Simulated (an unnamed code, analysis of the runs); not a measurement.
# Scatterers in a linear Ir chain, part 5 of 6

Which defect blocks the current most, and in which spin?

unnamed code; DFT PBEsol, plane waves, PAW; relaxation of a chain's period (the session's first sound run).

So far, conductance of the junction (G₀): step 5 (transmission, 14 atoms, defect CN placed at the side, top site) 2.22; step 8 (transmission, 14 atoms, defect CO set into the chain) 0.596.

## Step 9: Landauer integrals, 14 atoms (run 2)

This step: Landauer integrals over the computed T(E), interpolated linearly between its energies (analysis of the runs above).

Numbers from this step:

* conductance at 300 K, interpolated from T(E): 0.5956 G₀
* thermopower at 300 K: -0.2133 μV/K
* Lorenz number over L0: 1.000
* spin polarisation of the transmission: -13.89 %

T(E) held rigid; rough near sharp steps of T(E). The conductance at 300 K by shift of the leads' level:

shift of the leads' level (eV), conductance at 300 K (G₀) and a bar from the least value:
```
    -1.65      0.777 ##############################
    -1.55      0.764 ############################
    -1.45      0.747 #########################
    -1.40      0.737 ########################
    -1.30      0.715 ####################
    -1.20      0.691 ################
    -1.10      0.668 ############
    -1.05      0.657 ##########
    -0.95      0.639 #######
    -0.85      0.624 #####
    -0.75      0.614 ###
    -0.65      0.608 ##
    -0.60      0.606 ##
    -0.50      0.604 ##
    -0.40      0.602 #
    -0.30      0.599 #
    -0.20      0.596 
    -0.15      0.595 
    -0.05      0.595 
     0.05      0.597 #
     0.15      0.599 #
     0.20      0.600 #
     0.30      0.603 #
     0.40      0.605 ##
     0.50      0.606 ##
     0.60      0.606 ##
     0.65      0.604 ##
     0.75      0.599 #
     0.85      0.594 
     0.95      0.594 
     1.05      0.599 #
     1.10      0.603 ##
     1.20      0.610 ###
     1.30      0.624 #####
     1.40      0.641 ########
     1.45      0.651 #########
     1.55      0.669 ############
     1.65      0.683 ###############
```

T(E) held rigid; rough near sharp steps of T(E). The thermopower at 300 K by shift of the leads' level:

shift of the leads' level (eV), thermopower at 300 K (μV/K) and a bar from the least value:
```
    -1.65       0.96 ####################
    -1.55       1.42 #######################
    -1.40       2.07 ###########################
    -1.30       2.38 #############################
    -1.20       2.50 ##############################
    -1.10       2.41 #############################
    -0.95       1.93 ##########################
    -0.85       1.44 #######################
    -0.75       0.94 ####################
    -0.65       0.54 #################
    -0.50       0.19 ###############
    -0.40       0.29 ################
    -0.30       0.41 ################
    -0.15       0.18 ###############
    -0.05      -0.11 #############
     0.05      -0.26 ############
     0.15      -0.28 ############
     0.30      -0.32 ############
     0.40      -0.23 ############
     0.50      -0.06 #############
     0.65       0.47 #################
     0.75       0.67 ##################
     0.85       0.39 ################
     0.95      -0.29 ############
     1.10      -1.08 #######
     1.20      -1.05 #######
     1.30      -1.90 #
     1.40      -2.09 
     1.55      -1.84 ##
     1.65      -1.14 ######
```

The two levels move by half the bias each and T(E) is held rigid. Current from the zero-bias T(E) against bias:

```
bias (V)  current from the zero-bias T(E) (μA)
   0.000                                     0
   0.100                                  4.62
   0.200                                  9.23
   0.300                                  13.9
   0.400                                  18.5
   0.500                                  23.1
   0.600                                  27.8
   0.700                                  32.4
   0.800                                  37.1
   0.900                                  41.8
   1.000                                  46.5
   1.100                                  51.2
   1.200                                  55.9
   1.300                                  60.6
   1.400                                  65.3
   1.500                                  69.9
   1.600                                  74.7
   1.700                                  79.4
   1.800                                  84.1
   1.900                                  88.8
   2.000                                  93.6
```

The thermopower is -0.213 μV/K. The Lorenz ratio is 1.00, where the Wiedemann-Franz law gives 1. Moving the level by up to 0.1 eV either way gives -0.26 to 0.029 μV/K.

## Step 10: Relaxing the junction, 12 atoms, defect one Ir replaced by K

This step: DFT PBEsol, plane waves, PAW; relaxation of a junction in a chain, ends held (unnamed code).

System of this step: linear Ir chain, one Ir replaced by K. The cell holds 12 atoms: 11 Ir and 1 K. Cell: a = 7.500 Å, b = 7.500 Å, c = 28.226 Å, α = 90.0°, β = 90.0°, γ = 90.0°. Regions: held atoms, 7 atoms (7 Ir); free atoms, 5 atoms (4 Ir and 1 K). Vacuum lies along a and b. The structure's axis is c.

5 atoms at the defect are free to relax, while 7 stay where the perfect chain has them, so that the ends still repeat as a lead.

Contents of input.yaml:

```yaml
crystal:
  lattice:
    - [7.5, 0.0, 0.0]
    - [0.0, 7.5, 0.0]
    - [0.0, 0.0, 28.2264947003]
  atoms:
    - { symbol: Ir, position: [0.5, 0.5, 0.0], spin: 0.44 }
    - { symbol: Ir, position: [0.5, 0.5, 0.080038557], spin: 0.44 }
    - { symbol: Ir, position: [0.5, 0.5, 0.160077113], spin: 0.44 }
    - { symbol: Ir, position: [0.5, 0.5, 0.24011567], spin: 0.44 }
    - { symbol: Ir, position: [0.5, 0.5, 0.320154226], spin: 0.44 }
    - { symbol: Ir, position: [0.5, 0.5, 0.400192783], spin: 0.44 }
    - { symbol: K, position: [0.5, 0.5, 0.5] }
    - { symbol: Ir, position: [0.5, 0.5, 0.599807217], spin: 0.44 }
    - { symbol: Ir, position: [0.5, 0.5, 0.679845774], spin: 0.44 }
    - { symbol: Ir, position: [0.5, 0.5, 0.75988433], spin: 0.44 }
    - { symbol: Ir, position: [0.5, 0.5, 0.839922887], spin: 0.44 }
    - { symbol: Ir, position: [0.5, 0.5, 0.919961443], spin: 0.44 }
magnetization:
  spin_polarized: true
kpoints:
  mp_grid: { grid: [1, 1, 3] }
scf:
  occupations: { method: fermi_dirac, width: 0.05 }
hamiltonian:
  xc: pbesol
relax:
  constraints: [{ sites: [0, 1, 2, 3, 9, 10, 11] }]
  f_tol: 0.03
  max_steps: 40
```

Run with:

```
$ dft run input.yaml --threads 4 --pin off --max-ram 8192MiB --backend cpu --events-out ev --progress --plain --runs-dir out
```

Numbers of over 12 decimals in the logs are rounded to 6 here.

What it wrote:

```text
[...]
Crystal: 12 atoms, lattice volume = 1587.740 Å³
Basis set: ecut = 420 eV, 31079 PW (Γ), exchange–correlation on 108×108×384 points (8 copies of the dense FFT grid, shifted against one another)
Bands: 121, of which v1, the nominal top of the filled ones, is band 98 counted from 1 (97 counted from 0)
Symmetry: 16 space group operations
[...]
k-points: 2 of 3
[...]
Starting moments: Σ|m| = 4.84 μB on 11 of 12 sites
[...]
SCF iter   1: F=—  HF=-131250.151581 eV  |F-HF|=—  |Δ(HF+E_count)|=         —  Δρ=1.12e-2 (↑1.12e-2 ↓7.05e-3)  dr2=7.40e0  dr2_m=2.91e-1  M=5.160 μB ∫|m|=5.189 μB  β_m=0.30  ethr=3.10e-3  ⟨swp⟩=6.5  Hψ=1949  notcnv=0
[...]
SCF iter  11: F=-131256.365173 eV  HF=-131256.365175 eV  |F-HF|=2.81e-6  |Δ(HF+E_count)|=   6.63e-7  Δρ=1.06e-5 (↑3.77e-6 ↓1.06e-5)  dr2=3.77e-6  dr2_m=4.69e-7  M=6.344 μB ∫|m|=6.536 μB  ethr=5.47e-9  ⟨swp⟩=2.0  Hψ=1408  notcnv=0
SCF 1 converged in 11 iterations: F = -131256.365173 eV  dr2 = 3.77e-6
[...]
relax step   1: F+E_penalty+E_count = -131256.36517257 eV  Δ(F+E_penalty+E_count) = +0.000e0 eV  max|allowed force component| = 1.548e0 eV/Å  Δτ_max = 0.0000 Å  (11 SCF iters, dr2 threshold 2.25e-5 eV, accepted)
[...]
SCF iter   9: F=-131256.592623 eV  HF=-131256.592629 eV  |F-HF|=5.31e-6  |Δ(HF+E_count)|=   5.93e-7  Δρ=8.37e-6 (↑2.31e-6 ↓8.37e-6)  dr2=5.77e-6  dr2_m=2.97e-7  M=6.017 μB ∫|m|=6.202 μB  ethr=1.88e-8  ⟨swp⟩=2.0  Hψ=1155  notcnv=0
smearing (spin ↓): bands 94 to 95 share 0.943 electrons (they would hold 0.992 with every lower band full and every higher one empty; bands counted from 0; each is filled to between 0.4481 and 0.4998 of a full level; at each k-point the levels lie within 8.5e-3 eV, against a smearing width of 0.0500 eV). The entropy term TS of this state is 0.1763 eV
SCF 2 converged in 9 iterations: F = -131256.592623 eV  dr2 = 5.77e-6
[...]
relax step   2: F+E_penalty+E_count = -131256.59262325 eV  Δ(F+E_penalty+E_count) = -2.275e-1 eV  max|allowed force component| = 3.090e-1 eV/Å  Δτ_max = 0.1513 Å  (9 SCF iters, dr2 threshold 1.00e-4 eV, accepted)
SCF iter   1: F=—  HF=-131256.603194 eV  |F-HF|=—  |Δ(HF+E_count)|=         —  Δρ=6.84e-4 (↑6.84e-4 ↓4.15e-4)  dr2=1.54e-2  dr2_m=7.34e-4  M=6.027 μB ∫|m|=6.207 μB  β_m=0.65  ethr=1.66e-4  ⟨swp⟩=3.8  Hψ=905  notcnv=0  defer=21
[...]
SCF iter   8: F=-131256.601059 eV  HF=-131256.601060 eV  |F-HF|=1.66e-6  |Δ(HF+E_count)|=   2.92e-8  Δρ=5.69e-6 (↑1.21e-6 ↓5.69e-6)  dr2=1.83e-6  dr2_m=1.50e-7  M=6.034 μB ∫|m|=6.219 μB  ethr=3.07e-10  ⟨swp⟩=1.0  Hψ=1180  notcnv=0
[...]
SCF 3 converged in 8 iterations: F = -131256.601059 eV  dr2 = 1.83e-6
relax step   3: F+E_penalty+E_count = -131256.60105863 eV  Δ(F+E_penalty+E_count) = -8.435e-3 eV  max|allowed force component| = 4.689e-2 eV/Å  Δτ_max = 0.0228 Å  (8 SCF iters, dr2 threshold 5.97e-6 eV, accepted)
SCF iter   1: F=—  HF=-131256.602266 eV  |F-HF|=—  |Δ(HF+E_count)|=         —  Δρ=6.48e-5 (↑6.48e-5 ↓4.01e-5)  dr2=1.11e-4  dr2_m=6.31e-6  M=6.033 μB ∫|m|=6.219 μB  β_m=0.65  ethr=6.94e-7  ⟨swp⟩=2.0  Hψ=932  notcnv=0  defer=16
[...]
SCF iter   7: F=-131256.601166 eV  HF=-131256.601166 eV  |F-HF|=3.39e-8  |Δ(HF+E_count)|=   3.41e-9  Δρ=8.44e-7 (↑1.78e-7 ↓8.44e-7)  dr2=3.78e-8  dr2_m=2.79e-9  M=6.032 μB ∫|m|=6.218 μB  ethr=1.65e-11  ⟨swp⟩=2.0  Hψ=1224  notcnv=0
[...]
SCF 4 converged in 7 iterations: F = -131256.601166 eV  dr2 = 3.78e-8
relax step   4: F+E_penalty+E_count = -131256.60116608 eV  Δ(F+E_penalty+E_count) = -1.074e-4 eV  max|allowed force component| = 7.771e-4 eV/Å  Δτ_max = 0.0020 Å  (7 SCF iters, accepted)
[...]
SCF converged after 7 iterations
Magnetization: 6.0323 μB (101.0161 up, 94.9839 down)
Absolute magnetization: 6.2109 μB (∫|ρ↑−ρ↓|, with the PAW one-centre terms)
[...]
Per-site moments (μB) at R_I (Å): [(0.261066, 0.931923), (0.437934, 0.931923), (0.525360, 0.931923), (0.290696, 0.903241), (0.312353, 0.903241), (0.428874, 0.906794), (-0.000440953, 1.215909), (0.428874, 0.906794), (0.312353, 0.903241), (0.290696, 0.903241), (0.525360, 0.931923), (0.437934, 0.931923)]
Free energy (F): -131256.601166 eV
[...]
Internal energy: -131256.422208 eV  (E = F + TS)
E sigma→0 (E₀):  -131256.511687 eV
Entropy (-TS):   -0.178959 eV (-14.913 meV/atom)
Fermi energy:    -2.154642 eV
[...]
--- Forces (eV/Å), atoms counted from 1 ---
  atom   1  Ir    -0.00000000    -0.00000000     0.00000000
  atom   2  Ir     0.00000000     0.00000000    -1.09193229
  atom   3  Ir     0.00000000     0.00000000    -0.16128243
  atom   4  Ir     0.00000000     0.00000000     0.34557622
  atom   5  Ir     0.00000000     0.00000000    -0.00077710
  atom   6  Ir     0.00000000     0.00000000    -0.00022149
  atom   7  K      0.00000000     0.00000000     0.00000000
  atom   8  Ir     0.00000000     0.00000000     0.00022149
  atom   9  Ir     0.00000000     0.00000000     0.00077710
  atom  10  Ir     0.00000000     0.00000000    -0.34557622
  atom  11  Ir     0.00000000     0.00000000     0.16128243
  atom  12  Ir     0.00000000     0.00000000     1.09193229
  max |Σ_I F_I| component: 9.47e-30 eV/Å
--- Relaxed structure (4 steps of the walk, 4 accepted, 0 SCFs on fresh bases) ---
  F+E_penalty+E_count = -131256.60116608 eV   max|allowed force component| = 7.771e-4 eV/Å
  atoms:
    - { symbol: Ir, position: [0.5, 0.5, 0.0] }
    - { symbol: Ir, position: [0.5, 0.5, 0.080038557] }
    - { symbol: Ir, position: [0.5, 0.5, 0.160077113] }
    - { symbol: Ir, position: [0.5, 0.5, 0.24011567] }
    - { symbol: Ir, position: [0.5, 0.5, 0.317691] }
    - { symbol: Ir, position: [0.5, 0.5, 0.395571] }
    - { symbol: K, position: [0.5, 0.5, 0.500000] }
    - { symbol: Ir, position: [0.5, 0.5, 0.604429] }
    - { symbol: Ir, position: [0.5, 0.5, 0.682309] }
    - { symbol: Ir, position: [0.5, 0.5, 0.759884] }
    - { symbol: Ir, position: [0.5, 0.5, 0.839923] }
    - { symbol: Ir, position: [0.5, 0.5, 0.919961] }
```

Wall time 69 s (4 threads of Arm Neoverse V1, shared host); peak memory 3.1 GiB; 4.4 min of CPU time.

The steps of the relaxation:

```
step  energy less that of the first step (eV)  largest force component (eV/Å)
   1                                   0.0000                          1.5483
   2                                  -0.2275                          0.3090
   3                                  -0.2359                          0.0469
   4                                  -0.2360                          0.0008
```

The run keeps the 16 symmetry operations that it works with, so distortions that break them were not tested.

The atoms that moved most (Å):

```
atom     dx     dy      dz  length
 Ir6  0.000  0.000  -0.130   0.130
 Ir8  0.000  0.000   0.130   0.130
 Ir5  0.000  0.000  -0.070   0.070
 Ir9  0.000  0.000   0.070   0.070
```

Numbers from this step:

```
energy at zero smearing : -131256.5117 eV
total moment            : 6.032 μB
absolute moment         : 6.211 μB
```

Site moment by atom:

```
atom  site moment (μB)
 Ir1             0.261
 Ir2             0.438
 Ir3             0.525
 Ir4             0.291
 Ir5             0.312
 Ir6             0.429
  K7             0.000
 Ir8             0.429
 Ir9             0.312
Ir10             0.291
Ir11             0.525
Ir12             0.438
```

The largest force component on a free atom ends at 0.001 eV/Å, under the limit of 0.03. K ends nearest to Ir at 2.95 Å and Ir at 2.95 Å.

(Part 5 of 6 ends here.)

[Logs are printed without paths, hosts, clocks, repeated set-up lines and the standing remarks that a program may print on its own settings, such as how far it seeks lower states.]

[Hosts, paths, dates, database ids (printed as entryN), source tags and the programs' standing remarks are cut or masked in the printed files.]
